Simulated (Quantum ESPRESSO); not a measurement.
# 1T-SnO2, 2 layers, AA stacking, stepped through the field along the normal, part 2 of 4

Wanted: a table for 1T-SnO2, 2 layers, AA stacking against the field along the normal, and what can be fitted to it.

Quantum ESPRESSO 7.5; plane-wave DFT, PBE, GBRV ultrasoft pseudopotentials.

So far. Step 2 (Variable-cell relaxation of the reference):  The last row is no step: it is a fresh SCF in the final cell with a new plane-wave basis, +10 meV from the row before.

## Step 3: SCF with pw.x, 0 V/Å

The self-consistent run of this member.

Level of this step: plane-wave DFT, PBE, GBRV ultrasoft pseudopotentials (Quantum ESPRESSO 7.5).

Contents of m0.scf.in:

```
&control
  prefix = 'm0.scf'
  outdir = './out'
  pseudo_dir = './pseudo'
  calculation = 'scf'
  tprnfor = .true.
  tefield = .true.
  dipfield = .true.
/
&system
  ibrav = 0
  nat = 6
  ntyp = 2
  ecutwfc = 40
  ecutrho = 200
  occupations = 'smearing'
  smearing = 'fd'
  degauss = 0.002
  edir = 3
  emaxpos = 0.97
  eopreg = 0.04
  eamp = 0.0
  nbnd = 32
/
&electrons
  conv_thr = 1e-09
  mixing_beta = 0.4
  electron_maxstep = 120
  mixing_mode = 'plain'
/
ATOMIC_SPECIES
  O   15.9990  o_pbe_v1.2.uspp.F.UPF
  Sn  118.7100  sn_pbe_v1.4.uspp.F.UPF
CELL_PARAMETERS angstrom
  3.20311193600000 0.00000000000000 0.00000000000000
  -1.60155596800000 2.77397630800000 0.00000000000000
  0.00000000000000 0.00000000000000 23.77770876400000
ATOMIC_POSITIONS crystal
  O   0.666666666700 0.333333333300 0.358824009600
  Sn  0.000000000000 0.000000000000 0.401807229000
  O   0.333333333300 0.666666666700 0.444678679100
  O   0.666666666700 0.333333333300 0.555321320900
  Sn  0.000000000000 0.000000000000 0.598192771000
  O   0.333333333300 0.666666666700 0.641175990400
K_POINTS automatic
  12 12 1 0 0 0
```

Command:

```bash
$ OMP_NUM_THREADS=1 mpirun -n 4 pw.x -nk 4 -in m0.scf.in > m0.scf.out
```

The program printed:

```text
[banner, memory and clock lines left out]
Program PWSCF v.7.5 starts
[citation notice left out]

[...]
bravais-lattice index     =            0
     lattice parameter (alat)  =       6.0530  a.u.
     unit-cell volume          =    1425.7437 (a.u.)^3
     number of atoms/cell      =            6
     number of atomic types    =            2
     number of electrons       =        52.00
     number of Kohn-Sham states=           32
     kinetic-energy cutoff     =      40.0000  Ry
     charge density cutoff     =     200.0000  Ry
     scf convergence threshold =      1.0E-09
     mixing beta               =       0.4000
     number of iterations used =            8  plain     mixing
     Exchange-correlation=  SLA  PW   PBX  PBC
                           (   1   4   3   4   0   0   0)

[...]
PseudoPot. # 1 for O  read from file:
     ./pseudo/o_pbe_v1.2.uspp.F.UPF
     Pseudo is Ultrasoft + core correction, Zval =  6.0
     Generated by new atomic code, or converted to UPF format
     Using radial grid of  737 points,  5 beta functions with:
                l(1) =   0
                l(2) =   0
                l(3) =   1
                l(4) =   1
                l(5) =   2
     Q(r) pseudized with  8 coefficients,  rinner =    0.900   0.900   0.900
                                                       0.900   0.900

     PseudoPot. # 2 for Sn read from file:
     ./pseudo/sn_pbe_v1.4.uspp.F.UPF
     Pseudo is Ultrasoft + core correction, Zval = 14.0
     Generated by new atomic code, or converted to UPF format
     Using radial grid of  891 points,  6 beta functions with:
                l(1) =   0
                l(2) =   0
                l(3) =   1
                l(4) =   1
                l(5) =   2
                l(6) =   2
     Q(r) pseudized with  8 coefficients,  rinner =    1.350   1.350   1.350
                                                       1.350   1.350

     atomic species   valence    mass     pseudopotential
     O                 6.00    15.99900     O ( 1.00)
     Sn               14.00   118.71000     Sn( 1.00)

     No symmetry found

[...]
number of k points=    74  Fermi-Dirac smearing, width (Ry)=  0.0020
[...]
Dense  grid:    68177 G-vectors     FFT dimensions: (  27,  27, 216)

     Smooth grid:    48589 G-vectors     FFT dimensions: (  25,  25, 192)

     Check: negative core charge=   -0.000001

     Initial potential from superposition of free atoms

     starting charge      49.9999, renormalised to      52.0000

     negative rho (up, down):  3.215E-04 0.000E+00

     Adding external electric field

     Computed dipole along edir(3) :
        Dipole                0.0000 Ry au,          0.0000 Debye
        Dipole field          0.0000 Ry au,

        Potential amp.       -0.0000 Ry
        Total length         43.1360 bohr

     Starting wfcs are   34 randomized atomic wfcs

     per-process dynamical memory:   104.3 Mb

     Self-consistent Calculation

     iteration #  1     ecut=    40.00 Ry     beta= 0.40
     Davidson diagonalization with overlap
     ethr =  1.00E-02,  avg # of iterations =  4.5

     negative rho (up, down):  9.850E-05 0.000E+00

     Adding external electric field

     Computed dipole along edir(3) :
        Dipole                0.0006 Ry au,          0.0014 Debye
        Dipole field          0.0000 Ry au,

        Potential amp.       -0.0004 Ry
        Total length         43.1360 bohr

     total energy              =    -447.33777272 Ry
     estimated scf accuracy    <       1.69705116 Ry

     iteration #  2     ecut=    40.00 Ry     beta= 0.40
[...]
negative rho (up, down):  1.330E-04 0.000E+00

[...]
Dipole                0.0001 Ry au,          0.0004 Debye
[...]
total energy              =    -447.72103856 Ry
     estimated scf accuracy    <       0.16104322 Ry

     iteration #  3     ecut=    40.00 Ry     beta= 0.40
[...]
negative rho (up, down):  2.260E-04 0.000E+00

[...]
Dipole                0.0003 Ry au,          0.0008 Debye
[...]
total energy              =    -447.72992617 Ry
     estimated scf accuracy    <       0.02733279 Ry

     iteration #  4     ecut=    40.00 Ry     beta= 0.40
[...]
negative rho (up, down):  3.151E-04 0.000E+00

[...]
Dipole               -0.0006 Ry au,         -0.0014 Debye
[...]
total energy              =    -447.73241293 Ry
     estimated scf accuracy    <       0.00342958 Ry

     iteration #  5     ecut=    40.00 Ry     beta= 0.40
[...]
negative rho (up, down):  3.028E-04 0.000E+00

[...]
Dipole                0.0001 Ry au,          0.0003 Debye
[...]
total energy              =    -447.73306056 Ry
     estimated scf accuracy    <       0.00088385 Ry

     iteration #  6     ecut=    40.00 Ry     beta= 0.40
[...]
negative rho (up, down):  3.116E-04 0.000E+00

[...]
Dipole               -0.0001 Ry au,         -0.0002 Debye
[...]
total energy              =    -447.73309889 Ry
     estimated scf accuracy    <       0.00017025 Ry

[...]
iteration # 10     ecut=    40.00 Ry     beta= 0.40
[...]
negative rho (up, down):  3.145E-04 0.000E+00

[...]
Dipole                0.0000 Ry au,          0.0000 Debye
[...]
total energy              =    -447.73316859 Ry
     estimated scf accuracy    <       0.00000011 Ry

     iteration # 11     ecut=    40.00 Ry     beta= 0.40
[...]
negative rho (up, down):  3.150E-04 0.000E+00

[...]
Dipole               -0.0000 Ry au,         -0.0000 Debye
[...]
total energy              =    -447.73316862 Ry
     estimated scf accuracy    <       0.00000001 Ry

     iteration # 12     ecut=    40.00 Ry     beta= 0.40
[...]
negative rho (up, down):  3.153E-04 0.000E+00

[...]
Dipole               -0.0000 Ry au,         -0.0000 Debye
[...]
total energy              =    -447.73316863 Ry
     estimated scf accuracy    <          1.7E-09 Ry

     iteration # 13     ecut=    40.00 Ry     beta= 0.40
[...]
negative rho (up, down):  3.158E-04 0.000E+00

[...]
Dipole                0.0000 Ry au,          0.0001 Debye
[...]
End of self-consistent calculation

          k = 0.0000 0.0000 0.0000 (  6019 PWs)   bands (ev):

   -22.3863 -22.3847 -22.1744 -22.1744 -22.1744 -22.1744 -21.9741 -21.9741
   -21.9738 -21.9738 -20.3422 -20.2768 -18.6421 -18.5515  -6.2400  -5.9820
    -3.6547  -3.6547  -3.6269  -3.6269  -3.3884  -3.2019  -3.2019  -3.1684
    -3.1684  -2.7444  -0.0300   0.6619   3.3186   3.4802   5.3896   5.5806

          k = 0.0000 0.0962 0.0000 (  6037 PWs)   bands (ev):

   -22.3593 -22.3579 -22.2291 -22.2283 -22.1582 -22.1581 -21.9927 -21.9922
   -21.9752 -21.9749 -20.2935 -20.2291 -18.5284 -18.4409  -6.3359  -6.1487
    -4.0958  -3.9632  -3.8460  -3.8102  -3.5540  -3.3518  -3.1188  -3.0810
    -3.0022  -2.6171   0.3608   0.9406   3.5704   3.7594   5.5209   5.7054

[...]
the Fermi energy is    -1.4343 ev

!    total energy              =    -447.73316863 Ry
     estimated scf accuracy    <          6.8E-10 Ry
     smearing contrib. (-TS)   =       0.00000000 Ry
     internal energy E=F+TS    =    -447.73316863 Ry

     The total energy is F=E-TS. E is the sum of the following terms:
     one-electron contribution =   -3469.42522879 Ry
     hartree contribution      =    1753.88237067 Ry
     xc contribution           =    -115.60328062 Ry
     ewald contribution        =    1383.41297011 Ry
     electric field correction =       0.00000000 Ry

     convergence has been achieved in  13 iterations

     negative rho (up, down):  3.158E-04 0.000E+00

     Forces acting on atoms (cartesian axes, Ry/au):

     atom    1 type  1   force =    -0.00000005   -0.00000006   -0.00129239
     atom    2 type  2   force =     0.00000031   -0.00000009   -0.00330975
     atom    3 type  1   force =    -0.00000006    0.00000002   -0.00026016
     atom    4 type  1   force =    -0.00000002   -0.00000003    0.00025448
     atom    5 type  2   force =    -0.00000014    0.00000017    0.00332426
     atom    6 type  1   force =    -0.00000002   -0.00000002    0.00128356

     Total force =     0.005045     Total SCF correction =     0.000066

[...]
```

It took 90 s on 4 MPI ranks of Arm Neoverse V1, shared host; peak memory 0.67 GiB.

This step gave:

```
free energy                          : -6091.7201 eV
Fermi energy                         : -1.434 eV
dipole along the normal              : 2.08e-5 e·Å
valence top, on the run's zero       : -2.440 eV
conduction bottom, on the run's zero : -0.03004 eV
gap by band count                    : 2.410 eV
```

## Step 4: Potential by pp.x, 0 V/Å

plot_num = 11 writes the bare and Hartree potential, from which vacuum levels or, in a crystal, the mean potential are read.

Contents of m0.pot.in:

```
&inputpp
  prefix = 'm0.scf'
  outdir = './out'
  filplot = 'm0.pot.dat'
  plot_num = 11
/
```

Command:

```bash
$ OMP_NUM_THREADS=1 mpirun -n 4 pp.x -in m0.pot.in > m0.pot.out
```

The program printed:

```text
[banner, memory and clock lines left out]
Program POST-PROC v.7.5 starts

          URL

     ./out/m0.scf.save/

     IMPORTANT: XC functional enforced from input :
     Exchange-correlation= PBE
                           (   1   4   3   4   0   0   0)
     Any further DFT definition will be discarded
     Please, verify this is what you really want

     Check: negative core charge=   -0.000001

     negative rho (up, down):  3.158E-04 0.000E+00

     Adding external electric field

     Computed dipole along edir(3) :
        Dipole                0.0000 Ry au,          0.0001 Debye
        Dipole field          0.0000 Ry au,

        Potential amp.       -0.0000 Ry
        Total length         43.1360 bohr

     Calling punch_plot, plot_num =  11

     Adding external electric field

     Computed dipole along edir(3) :
        Dipole                0.0000 Ry au,          0.0001 Debye
        Dipole field          0.0000 Ry au,

        Potential amp.       -0.0000 Ry
        Total length         43.1360 bohr

     Writing data to file  m0.pot.dat
     Message from routine chdens:
     namelist plot not found or invalid, exiting
```

Wall time 0.96 s (4 MPI ranks); peak memory 0.09 GiB; 3.5 s of CPU time.

Read from the output:

- slope of the potential above: 1.50e-5 eV/Å
- upper vacuum line continued to the top atoms, over the valence top: 8.336 eV
- slope of the potential below: -9.80e-6 eV/Å
- lower vacuum line continued to the bottom atoms, over the valence top: 8.336 eV
- vacuum level at the upper face over the valence top of the mesh: 8.336 eV
- vacuum level at the lower face over the valence top of the mesh: 8.336 eV

Electrostatic potential energy of an electron, with the sawtooth; zero at the highest filled level of the SCF mesh. The potential energy, planar mean by z:

z (Å), potential energy, planar mean (eV) and a bar from the least value:
```
        0        8.3 ##############################
        1        8.3 ##############################
        2        8.3 ##############################
        3        8.3 ##############################
        4        8.3 ##############################
        5        8.3 ##############################
        6        8.3 ##############################
        7        8.2 ##############################
        8        4.3 #########################
        9      -10.4 #####
       10      -11.6 ####
       11        2.4 ######################
       12        7.8 #############################
       13       -2.9 ###############
       14      -14.5 
       15       -8.8 ########
       16        6.6 ############################
       17        8.3 ##############################
       18        8.3 ##############################
       19        8.3 ##############################
       20        8.3 ##############################
       21        8.3 ##############################
       22        8.3 ##############################
       23        8.3 ##############################
```

(Part 2 of 4 ends here.)

[Logs are printed without paths, hosts, clocks, repeated set-up lines and the standing remarks that a program may print on its own settings, such as how far it seeks lower states.]

[Hosts, paths, dates, database ids (printed as entryN), source tags and the programs' standing remarks are cut or masked in the printed files.]

[Maps of the electrostatic potential energy from the unnamed code leave out the sawtooth potential of an applied field or a dipole correction, so their vacuum need not be flat; planar profiles and work functions include it.]
